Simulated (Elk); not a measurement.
**Collinear magnetic orders of Cobalt with Elk**

A self-consistent run ends on one state, which hangs on the start. Several orders of Cobalt are started in Elk and their energies compared.

Program: Elk 11.2.3 (patched build). Level of theory: PBE; all-electron APW+lo, Dirac cores, scalar-relativistic bands. Results are calculated unless marked as measured.

## (1) Starting point

The structure is hexagonal, space group P6_3/mmc (No. 194). The conventional cell has a = 2.507 Å, b = 2.507 Å, c = 4.070 Å, α = 90.00°, β = 90.00°, γ = 120.00°. Nearest to Co lie 12 Co at 2.50 to 2.51 Å.

## (2) Order 1, typed as ferro ++

Parallel moments need no larger cell; this start tests for a ferromagnetic state only.

The last three numbers of an atom's line are a seed field in its sphere. It points against the wanted moment and shrinks by the factor reducebf each loop.

elk.in

```
tasks
  0

xctype
  20

rgkmax
  7.0

nempty
  14

swidth
  0.002

reducebf
  0.5

epsengy
  1e-05

maxscl
  100

lmaxi
  2

spinpol
  .true.

sppath
  './'

avec
  4.73829928489 0.00000000000 0.00000000000
  -2.36914964244 4.10348755135 0.00000000000
  0.00000000000 0.00000000000 7.69099635461

atoms
  1
  'Co.in'
  2
  0.3333333333 0.6666666667 0.2500000000   0.000000 0.000000 -0.060000
  0.6666666667 0.3333333333 0.7500000000   0.000000 0.000000 -0.060000

ngridk
  12 12 6
```

Launch:

```bash
> OMP_NUM_THREADS=2 elk
```

Numbers of over 12 decimals in the logs are rounded to 6 here.

The program printed:

```text
Warning(gndstate): core states of species 1 leak from the muffin-tin :   0.6699493227E-03

--- INFO.OUT ---
┌─────────────────────────┐
│ Elk code version 11.2.3 │
└─────────────────────────┘

All units are atomic (Hartree, Bohr, etc.)

┌─────────────────────────────────────────────────┐
│ Ground-state run starting from atomic densities │
└─────────────────────────────────────────────────┘

Lattice vectors :
   4.738299285       0.000000000       0.000000000
  -2.369149642       4.103487551       0.000000000
   0.000000000       0.000000000       7.690996355

Reciprocal lattice vectors :
   1.326042305      0.7655908820      -0.000000000
   0.000000000       1.531181764       0.000000000
   0.000000000      -0.000000000      0.8169533592

Unit cell volume      :    149.5402886
Brillouin zone volume :    1.658751737

Muffin-tin inner radius fraction :   0.1000000000E-01

Nuclei treated as point charges

Species : 1 (Co)
 parameters loaded from : Co.in
 name : cobalt
 nuclear charge    :   -27.00000000
 electronic charge :    27.00000000
 atomic mass :    107428.6517
 muffin-tin radius :    2.334644196
 number of radial points in muffin-tin :    993
 inner part over the whole radius :   0.9921812145E-02
 number on inner part of muffin-tin    :    700
 approximate nuclear radius :   0.7243775530E-04
 number of mesh points to nuclear radius :    334
 atomic positions (lattice), magnetic fields (Cartesian) :
  1 :   0.33333333  0.16666667  0.25000000    0.00000000  0.00000000 -0.06000000
  2 :  -0.33333333 -0.16666667 -0.25000000    0.00000000  0.00000000 -0.06000000

Total number of atoms per unit cell :    2
Total muffin-tin volume :    106.6057705
 ratio of muffin-tin to unit cell volume :   0.7128899609

Spin treatment :
 spin-polarised
 global magnetic field (Cartesian) :    0.000000000       0.000000000       0.000000000
 collinear magnetisation in z-direction

Number of Bravais lattice symmetries :   24
Number of crystal symmetries         :   24
Crystal has inversion symmetry
Real symmetric eigensolver will be used

k-point grid :     12    12     6
k-point offset :    0.000000000       0.000000000       0.000000000
k-point set is reduced with full crystal symmetry group
Total number of k-points :       76

Muffin-tin radius times maximum |G+k| :    7.000000000
 using average radius
Maximum |G+k| for APW functions       :    2.998315551
Maximum (1/2)|G+k|²                   :    4.494948072
Maximum |G| for potential and density :    12.00000000
Constant for pseudocharge density :    7
 order of it for each species :   14
 order of it for pair densities of each species (exact exchange by exxq0 0: 14) :   10
Radial integration step length :    1

G-vector grid sizes :     20    20    30
Number of G-vectors :     4331

Maximum angular momentum used for
 APW functions            :    8
 outer part of muffin-tin :    6
 inner part of muffin-tin :    2

Total nuclear charge    :   -54.00000000
Total core charge       :    24.00000000
Total valence charge    :    30.00000000
Total excess charge     :    0.000000000
Total electronic charge :    54.00000000

Effective Wigner radius, rₛ :   0.8711480090

Number of empty states         :     28
Total number of valence states :     88
Total number of core states    :     24

Third-order local-orbitals added for an l without core states : T
Total number of local-orbitals :     44

Exchange-correlation functional :     20     0     0
 Perdew-Burke-Ernzerhof, Phys. Rev. Lett. 77, 3865 (1996)
 gradient requirement :    1
 generalised gradient approximation (GGA)

Smearing type :    3
 Fermi-Dirac
Smearing width :   0.2000000000E-02
Effective electronic temperature (K) :    631.5500496

Mixing type :    3
 Broyden mixing, J. Phys. A: Math. Gen. 17, L317 (1984)

Kohn-Sham potential initialised from atomic data

┌──────────────────────────────┐
│ Self-consistent loop started │
└──────────────────────────────┘

┌─────────────────┐
│ Loop number : 1 │
└─────────────────┘

Energies :
 Fermi                       :     0.209237
 sum of occupied eigenvalues :     -1612.4057287346
 electron kinetic            :      2825.0852434880
 core electron kinetic       :      2558.1809783940
 Coulomb                     :     -5493.1033753058
 Coulomb potential           :     -4281.9830830912
 nuclear-nuclear             :     -499.77031406297
 electron-nuclear            :     -5725.2120484081
 Hartree                     :      731.87898716531
 Madelung                    :     -3352.1118337602
 xc potential                :     -155.28164048643
 xc effective B-field        :    -0.168940
 external B-field            :      0.000000
 exchange                    :     -116.59506455327
 correlation                 :     -2.549034
 electron entropic           :    -0.72628526874140E-03
 total energy                :     -2787.1629570685
 (external B-field energy excluded from total)

Density of states at Fermi energy :    55.87318604
 (states/Hartree/unit cell)

Estimated indirect band gap :   0.9642305526E-03
 from k-point 2 to k-point 27
Estimated direct band gap   :   0.3904618685E-02
 at k-point 50

Charges :
 core                        :    24.00000000
 valence                     :    30.00000000
 interstitial                :    1.794719234
 muffin-tins (core leakage)
  species : 1 (Co)
   atom 1                    :    26.10264038     (  0.6902775035E-03)
   atom 2                    :    26.10264038     (  0.6902775035E-03)
 total in muffin-tins        :    52.20528077
 total calculated charge     :    53.99706628
 total charge                :    54.00000000
 error                       :   0.2933722356E-02

Moments :
 interstitial                :  -0.1027960797
 muffin-tins
  species : 1 (Co)
   atom 1                    :    1.941833523
   atom 2                    :    1.941833523
 total in muffin-tins        :    3.883667047
 total moment                :    3.780870967

┌─────────────────┐
│ Loop number : 2 │
└─────────────────┘

Energies :
 Fermi                       :     0.209724
 sum of occupied eigenvalues :     -1612.3967237108
 electron kinetic            :      2821.1487244761
 core electron kinetic       :      2556.0910974889
 Coulomb                     :     -5493.2189100912
 Coulomb potential           :     -4281.9206461755
 nuclear-nuclear             :     -499.77031406297
 electron-nuclear            :     -5725.5064584982
 Hartree                     :      732.05786246997
 Madelung                    :     -3352.2585870034
 xc potential                :     -151.44038961099
 xc effective B-field        :    -0.168378
 external B-field            :      0.000000
 exchange                    :     -116.60591152278
 correlation                 :     -2.549042
 electron entropic           :    -0.72375190526580E-03
 total energy                :     -2791.2258631266
 (external B-field energy excluded from total)

Density of states at Fermi energy :    55.47814837
 (states/Hartree/unit cell)

Estimated indirect band gap :   0.1026370006E-02
 from k-point 2 to k-point 67
Estimated direct band gap   :   0.4254053872E-02
 at k-point 50

Charges :
 core                        :    24.00000000
 valence                     :    30.00000000
 interstitial                :    1.791223141
 muffin-tins (core leakage)
  species : 1 (Co)
   atom 1                    :    26.10438843     (  0.6895287974E-03)
   atom 2                    :    26.10438843     (  0.6895287974E-03)
 total in muffin-tins        :    52.20877686
 total calculated charge     :    53.99706747
 total charge                :    54.00000000
 error                       :   0.2932526297E-02

Moments :
 interstitial                :  -0.1032857849
 muffin-tins
  species : 1 (Co)
   atom 1                    :    1.937985235
   atom 2                    :    1.937985235
 total in muffin-tins        :    3.875970471
 total moment                :    3.772684686

RMS change in Kohn-Sham potential (target) :    5.511847822     (  0.1000000000E-05)
Absolute change in total energy (target)   :    4.062906058     (  0.1000000000E-04)

[... loops 3 to 14 left out ...]

┌──────────────────┐
│ Loop number : 15 │
└──────────────────┘

Energies :
 Fermi                       :     0.302181
 sum of occupied eigenvalues :     -1607.0332224247
 electron kinetic            :      2828.1923107928
 core electron kinetic       :      2558.2637293882
 Coulomb                     :     -5495.7336391943
 Coulomb potential           :     -4280.1676479945
 nuclear-nuclear             :     -499.77031406297
 electron-nuclear            :     -5732.3446574896
 Hartree                     :      736.38133235826
 Madelung                    :     -3355.6498151970
 xc potential                :     -154.92440571301
 xc effective B-field        :    -0.133479
 external B-field            :      0.000000
 exchange                    :     -116.85500221050
 correlation                 :     -2.549671
 electron entropic           :    -0.71425724078241E-03
 total energy                :     -2786.9467159337
 (external B-field energy excluded from total)

Density of states at Fermi energy :    54.78368334
 (states/Hartree/unit cell)

Estimated indirect band gap :   0.1571588557E-03
 from k-point 68 to k-point 42
Estimated direct band gap   :   0.1785714978E-02
 at k-point 22

Charges :
 core                        :    24.00000000
 valence                     :    30.00000000
 interstitial                :    1.693570072
 muffin-tins (core leakage)
  species : 1 (Co)
   atom 1                    :    26.15321496     (  0.6699493028E-03)
   atom 2                    :    26.15321496     (  0.6699493028E-03)
 total in muffin-tins        :    52.30642993
 total calculated charge     :    53.99708875
 total charge                :    54.00000000
 error                       :   0.2911251445E-02

Moments :
 interstitial                :  -0.1028562367
 muffin-tins
  species : 1 (Co)
   atom 1                    :    1.727401994
   atom 2                    :    1.727401994
 total in muffin-tins        :    3.454803987
 total moment                :    3.351947750

RMS change in Kohn-Sham potential (target) :   0.5619144340E-06 (  0.1000000000E-05)
Absolute change in total energy (target)   :   0.7983820069E-05 (  0.1000000000E-04)

Convergence targets achieved

┌──────────────────┐
│ Loop number : 16 │
└──────────────────┘

Energies :
 Fermi                       :     0.302181
 sum of occupied eigenvalues :     -1607.0332167634
 electron kinetic            :      2828.1923156754
 core electron kinetic       :      2558.2637294951
 Coulomb                     :     -5495.7336401916
 Coulomb potential           :     -4280.1676479013
 nuclear-nuclear             :     -499.77031406297
 electron-nuclear            :     -5732.3446569121
 Hartree                     :      736.38133078347
 Madelung                    :     -3355.6498162410
 xc potential                :     -154.92440362298
 xc effective B-field        :    -0.133481
 external B-field            :      0.000000
 exchange                    :     -116.85500339463
 correlation                 :     -2.549671
 electron entropic           :    -0.71425285937459E-03
 total energy                :     -2786.9467131270
 (external B-field energy excluded from total)

Density of states at Fermi energy :    54.78289724
 (states/Hartree/unit cell)

Estimated indirect band gap :   0.1570521735E-03
 from k-point 68 to k-point 42
Estimated direct band gap   :   0.1785644259E-02
 at k-point 22

Charges :
 core                        :    24.00000000
 valence                     :    30.00000000
 interstitial                :    1.693570375
 muffin-tins (core leakage)
  species : 1 (Co)
   atom 1                    :    26.15321481     (  0.6699493227E-03)
   atom 2                    :    26.15321481     (  0.6699493227E-03)
 total in muffin-tins        :    52.30642962
 total calculated charge     :    53.99708875
 total charge                :    54.00000000
 error                       :   0.2911251401E-02

Moments :
 interstitial                :  -0.1028699478
 muffin-tins
  species : 1 (Co)
   atom 1                    :    1.727403670
   atom 2                    :    1.727403670
 total in muffin-tins        :    3.454807340
 total moment                :    3.351937393

┌──────────────────────────────┐
│ Self-consistent loop stopped │
└──────────────────────────────┘

Warning : core states of species 1 leak from the muffin-tin :   0.6699493227E-03

Wrote STATE.OUT
```

It took 88 s on 2 threads of Arm Neoverse V2, shared host; peak memory 0.12 GiB.

Read from the output:

- density of states at the Fermi level: 2.013 states/eV/cell
- moment between the spheres: -0.1029 μB
- magnetization: 3.352 μB
- final state: ferromagnetic
- largest moment: 1.727 μB

After 16 cycles the largest moment stands at 1.73 μB.

[end of part 1 of 2]

[Logs and program files are shortened in this print: banners, set-up blocks, solver, clock and traceback lines can be left out without a mark of their own.]

[Logs are printed without paths, hosts, clocks, repeated set-up lines and the standing remarks that a program may print on its own settings, such as how far it seeks lower states.]

[Hosts, paths, dates, database ids (printed as entryN), source tags and the programs' standing remarks are cut or masked in the printed files.]

[Where a cell is said to come from a database of computed structures, the database is the Materials Project.]
